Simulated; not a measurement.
Computed results, one entry a study.

```xyz
5
Lattice="3.495 0.000 0.000 -1.747 3.027 0.000 0.000 0.000 6.152" Properties=species:S:1:pos:R:3 pbc="T T T" subject="CaBe2AsN (built on the sites of a database entry of CaBe2As2): phonons and vibrational spectra" method="DFT PBEsol, scalar-relativistic, plane waves, PseudoDojo norm-conserving pseudopotentials" program="unnamed code" settings_of_one_run="cutoff 1197.3 eV, 12×12×6 k-mesh, 2×2×1 q-mesh, Methfessel-Paxton occupations, smearing width 0.2 eV" cost="5 runs, 27 min in all on 8 threads of Arm Neoverse N1, shared host (the runs of this entry)" notes="The structure was built from a prototype and need not be the compound’s stable phase. The program’s warnings: phonon interpolation lacks quadrupole term and vibrations at or below zero. The q mesh is too sparse to interpolate, so only the solved wavevectors are given. With no gap, or one that is small against the smearing, the frequencies hang on the k mesh and the smearing, most of all near Kohn anomalies. The starting cell was built on a prototype and not taken from a measurement, so the phase need not exist. These are harmonic frequencies at zero temperature: anharmonic shifts, linewidths and thermal expansion are left out." space_group_after_relaxation_within_0p01_a="P3m1" volume_per_atom="13.0 Å³" electronic_character="no gap on this mesh" highest_optical_mode_at_the_zone_centre_no_lo_to_term="650 cm⁻¹" lowest_optical_zone_centre_mode="-41.2 cm⁻¹" lowest_mode_on_the_q_mesh_acoustic_modes_at_gamma_apart="-307 cm⁻¹" imaginary_modes_on_the_2x2x1_q_mesh="yes"
Ca    0.000    0.000    0.284
Be    1.747    1.009    2.279
Be    0.000    2.018    3.523
As    1.747    1.009    4.445
N     0.000    2.018    1.774
```

[Logs are printed without paths, hosts, clocks, repeated set-up lines and the standing remarks that a program may print on its own settings, such as how far it seeks lower states.]

[Hosts, paths, dates, database ids (printed as entryN), source tags and the programs' standing remarks are cut or masked in the printed files.]
